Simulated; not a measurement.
# Ga2Se3 (alpha (ferroelectric) quintuple layer): the gap up the ladder of methods, part 2 of 2

Which level of theory is worth its cost for the gap of Ga2Se3 (alpha (ferroelectric) quintuple layer)?

Density functionals, hybrids and G0W0, plane waves, PAW. Known limits of the many-body steps: not at the basis limit; coarse mesh for a sheet; no spin-orbit coupling.

So far. Step 4 (HSE06 on the 3×3×1 mesh): The gap stands +0.86 eV against PBE. Step 5 (PBE0 on the 3×3×1 mesh): The gap stands +1.53 eV against PBE.

In doubt: masses and optical values from hybrid runs of this build are listed as unsure (step 7), which bears on the screening that GW takes from such a start.

### 6. G0W0@PBE, 6×6×1 mesh, 546 empty bands, screening to 65 eV, PAW set soft_1 files

G0W0 replaces the xc potential by the self-energy, built once from these orbitals. Only a window of levels is corrected, while the sums run over the empty bands that the input names. This step takes PAW set soft_1 files.

This step: G0W0 on PBE, plane waves, PAW; PAW set soft_1.

Contents of input.yaml:

```yaml
crystal:
  lattice:
    - [3.8423570834, 0.0, 0.0]
    - [-1.9211785417, 3.3275788446, 0.0]
    - [0.0, 0.0, 35.9]
  atoms:
    - { symbol: Se, position: [0.0, 0.0, 0.5884270315] }
    - { symbol: Ga, position: [0.3333333333, 0.6666666667, 0.556571838] }
    - { symbol: Se, position: [0.3333333333, 0.6666666667, 0.4908311595] }
    - { symbol: Ga, position: [0.6666666667, 0.3333333333, 0.4462090722] }
    - { symbol: Se, position: [0.0, 0.0, 0.4115729685] }
  periodic: [true, true, false]
kpoints:
  mp_grid: { grid: [6, 6, 1] }
hamiltonian:
  xc: pbe
  pseudopotentials: { kind: paw, paw: { folder: soft_1 } }
scf:
  occupations: { method: fixed }
  convergence: { dr2_threshold: 1.0e-10 }
gw:
  n_empty_bands: 546
  ecut_chi: 65.0
  qp_bands: [v2, c2]
  qp_kpoints: band_edges
  screening: { model: contour_deformation }
```

Run with:

```sh
dft run input.yaml --threads 4 --pin off --max-ram 17510MiB --backend cpu --events-out ev --progress --plain --runs-dir out
```

Numbers of over 12 decimals in the logs are rounded to 6 here.

What it wrote:

```text
[...]
Crystal: 5 atoms, lattice volume = 459.008 Å³
Basis set: ecut = 420 eV, 8927 PW (Γ)
Bands: 45, of which v1, the nominal top of the filled ones, is band 37 counted from 1 (36 counted from 0)
Symmetry: 6 space group operations
[...]
k-points: 7 of 36 (time reversal used)
[...]
1    39     -2.8913   -10.3166    -3.4802   -14.4338  0.7413    -2.2349    -2.2543  root
[...]
6    36     -7.4479   -17.0858     2.1122   -14.4827  0.6952    -7.9480    -7.9388  root
     6    37     -5.9521   -17.0388     2.0437   -14.4837  0.7122    -6.4755    -6.4635  root
     6    38     -3.4821    -9.1746    -3.2595   -12.9154  0.7484    -2.9924    -3.0009  root
     6    39     -2.9813   -10.4114    -3.5045   -14.6069  0.7403    -2.2692    -2.2904  root
[key lines of the parts left out:]
SCF converged after 15 iterations
Free energy (F): -23975.845761 eV
Fermi energy:    -5.494695 eV
```

The job ended after 11 min (4 threads of Arm Neoverse V1, shared host; peak memory 6.9 GiB).

This step gave:

```yaml
bands_summed: 583
plane_waves_in_the_screening_matrix: 581
g0w0_gap_on_the_mesh: 1.983 eV
k_of_the_valence_top: 0, 0.1667, 0
k_of_the_conduction_bottom: 0, 0, 0
starting_gap_on_the_mesh: 0.9285 eV
least_direct_g0w0_gap_on_the_computed_points: 2.200 eV
```

The gap on the mesh goes from 0.93 eV to 1.98 eV, a correction of +1.05 eV. Between the two edge states, bare exchange in place of the xc potential would open the gap by 5.72 eV, and correlation takes back 4.67 eV.

### 7. G0W0@HSE06, 6×6×1 mesh, 253 empty bands, screening to 39 eV, PAW set soft_1 files

One-shot GW remembers its start. Another functional's orbitals and levels show by how much. Bands and cutoff are not those of the step before, so part of the change comes from them.

This step: G0W0 on HSE06, plane waves, PAW; PAW set soft_1.

Edit input.yaml of step 6 so:

```diff
@@ -15,3 +15,3 @@
 hamiltonian:
-  xc: pbe
+  xc: hse06
   pseudopotentials: { kind: paw, paw: { folder: soft_1 } }
@@ -19,6 +19,5 @@
   occupations: { method: fixed }
-  convergence: { dr2_threshold: 1.0e-10 }
 gw:
-  n_empty_bands: 546
-  ecut_chi: 65.0
+  n_empty_bands: 253
+  ecut_chi: 39.0
   qp_bands: [v2, c2]
```

What it wrote:

```text
[...]
Crystal: 5 atoms, lattice volume = 459.008 Å³
Basis set: ecut = 420 eV, 8927 PW (Γ)
Bands: 45, of which v1, the nominal top of the filled ones, is band 37 counted from 1 (36 counted from 0)
Symmetry: 6 space group operations
[...]
k-points: 7 of 36 (time reversal used)
[...]
1    38     -3.3415   -10.5106    -2.8383   -14.2058  0.7928    -2.4707    -2.4847  root
     1    39     -2.5482    -9.7246    -3.0963   -13.6016  0.7884    -1.7541    -1.7676  root
[...]
6    36     -8.1086   -17.0583     2.0520   -15.0333  0.7508    -8.0815    -8.0815  root
     6    37     -6.5546   -17.0485     2.0432   -15.0294  0.7626    -6.5306    -6.5306  root
     6    38     -3.2661    -8.5672    -2.9385   -12.1381  0.7931    -2.6266    -2.6337  root
     6    39     -2.6620    -9.9413    -3.0768   -13.8560  0.7874    -1.8081    -1.8240  root
[key lines of the parts left out:]
Free energy (F): -23981.425625 eV
Fermi energy:    -6.060099 eV
```

It took 12 min on 4 threads; peak memory 7.4 GiB.

Numbers from this step:

```
bands summed                                 : 290
plane waves in the screening matrix          : 211
G0W0 gap on the mesh                         : 2.396 eV
k of the valence top                         : 0, 0.1667, 0
k of the conduction bottom                   : 0, 0, 0
starting gap on the mesh                     : 1.714 eV
least direct G0W0 gap on the computed points : 2.651 eV
```

Against the run with 6×6×1 mesh, 546 empty bands, screening to 65 eV, PAW set soft_1 files on PBE, the gap moves by +0.41 eV, while the start moved by +0.79 eV.

### 8. Gap and cost by level

Times are wall times on 4 threads of Arm Neoverse V1, shared host, good to a factor of about two. G0W0 rows are gaps on the mesh, lowered by the amount that the mesh misses the start's edges, a rough step that assumes the same correction there, and left as they are where G0W0 moved an edge; those marked * are gaps on the mesh alone. Each GW time includes its own self-consistent start, and the row with a band path holds that path's cost.

```
      level   mesh  empty bands, cutoff  gap (eV)  least direct gap (eV)     time
        PBE  6×6×1                    -      0.93                   1.12     11 s
    PBE+SOC  9×9×1                    -      0.92                   1.00  2.1 min
      HSE06  3×3×1                    -      1.79                   2.03     90 s
       PBE0  3×3×1                    -      2.46                   2.72     88 s
   G0W0@PBE  6×6×1           546, 65 eV      1.98                      -   11 min
G0W0@HSE06*  6×6×1           253, 39 eV      2.40                      -   12 min
```

### 9. What came out

```yaml
pbe: 0.93 eV
pbe_soc: 0.92 eV
hse06: 1.79 eV
pbe0: 2.46 eV
g0w0_pbe: 1.98 eV (583 bands)
g0w0_hse06: 2.40 eV (290 bands, on the mesh alone)
how_g0w0_is_read: gap on the mesh, lowered by the amount that the mesh misses the start's edges, a rough step that assumes the same correction there
known_limits: not at the basis limit; coarse mesh for a sheet; no spin-orbit coupling
```

**Reading.** The lowest rung within 0.25 eV of G0W0@PBE is HSE06 (1.79 eV), though that yardstick moves with the start of G0W0. Of the functionals, HSE06 lies nearest G0W0@PBE (−0.19 eV), at 0.13 times its time. The G0W0 values span 0.41 eV over their starting points, which themselves span 0.79 eV; the highest and lowest are at different counts of bands, so the spread is not like for like. PBE0 lies 0.67 eV above HSE06, from the long-range exchange that HSE06 screens away. Spin-orbit coupling changes the gap by about a hundredth of an eV at most, on unlike meshes. The G0W0 rows differ in bands and cutoff, so their differences hold a basis part of either sign. Bands and cutoff are finite, so the gap is not at the basis limit. The miss can reach some tenths of an eV and take either sign; the mesh is an error of its own. Mesh or cutoff lie under what a gap needs, so these runs test behaviour and cost; their gaps are not to be quoted. The mesh in the plane is coarse for a sheet; gap and any exciton binding can still move on denser ones.

[Paths, hosts, dates, memory and timing lines, banners, echoed tables and standing remarks are left out of the program output.]

[Logs are printed without paths, hosts, clocks, repeated set-up lines and the standing remarks that a program may print on its own settings, such as how far it seeks lower states.]

[Runs of the session that timed out or met a known fault of the program may be left out.]

[Cells called generated may have been cut or substituted from an entry of the Crystallography Open Database or the Materials Project.]

[Hosts, paths, dates, database ids (printed as entryN), source tags and the programs' standing remarks are cut or masked in the printed files.]
